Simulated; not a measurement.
In doubt: masses and optical values from hybrid runs of this build are listed as unsure, which bears on the screening that GW takes from such a start.

Rows from a G0W0 calculation on AlIn2SbAs2 (zincblende [001] superlattice) (G0W0 on HSE06, plane waves, PAW; PAW set soft_1; 4×4×2 mesh, 833 empty bands, screening to 105 eV, PAW set soft_1 files), in eV. Spin-orbit coupling is left out.

```tsv
row	k	band	start	Σx	Σc at the solution	Vxc
A	Γ	v3	6.655	-15.352	0.680	-14.522
B	Γ	c1	7.619	-10.638	-3.192	-13.854
C	Γ	v1	6.868	-15.236	0.891	-14.155
D	Γ	v2	6.676	-15.591	0.987	-14.423
E	Γ	c2	8.506	-5.817	-3.580	-9.265
F	Γ	c3	8.844	-6.447	-3.562	-9.890
```

Give the quasiparticle energies and the shift of each level.

The quasiparticle equation reads E = start + Σx + Σc(E) − Vxc.

```tsv
row	E (eV)	shift (eV)
A	6.505	−0.150
B	7.644	+0.025
C	6.677	−0.191
D	6.495	−0.181
E	8.374	−0.132
F	8.725	−0.120
```

The gap over the computed points goes from 0.75 eV to 0.97 eV.

Limits: not at the basis limit; no spin-orbit coupling; coarse k mesh.

The run (G0W0, HSE06, AlIn2SbAs2, 12 atoms, k-mesh 4×4×2, cutoff 420 eV, 833 empty bands, screening cutoff 105 eV, contour deformation) took 7.3 min on 1 × NVIDIA H100 80GB HBM3 (shared by up to 6 runs) with 3 threads of AMD EPYC 7R13 (Zen 3), shared host.

[Paths, hosts, dates, memory and timing lines, banners, echoed tables and standing remarks are left out of the program output.]

[Logs are printed without paths, hosts, clocks, repeated set-up lines and the standing remarks that a program may print on its own settings, such as how far it seeks lower states.]

[Runs of the session that timed out or met a known fault of the program may be left out.]

[Cells called generated may have been cut or substituted from an entry of the Crystallography Open Database or the Materials Project.]

[Hosts, paths, dates, database ids (printed as entryN), source tags and the programs' standing remarks are cut or masked in the printed files.]
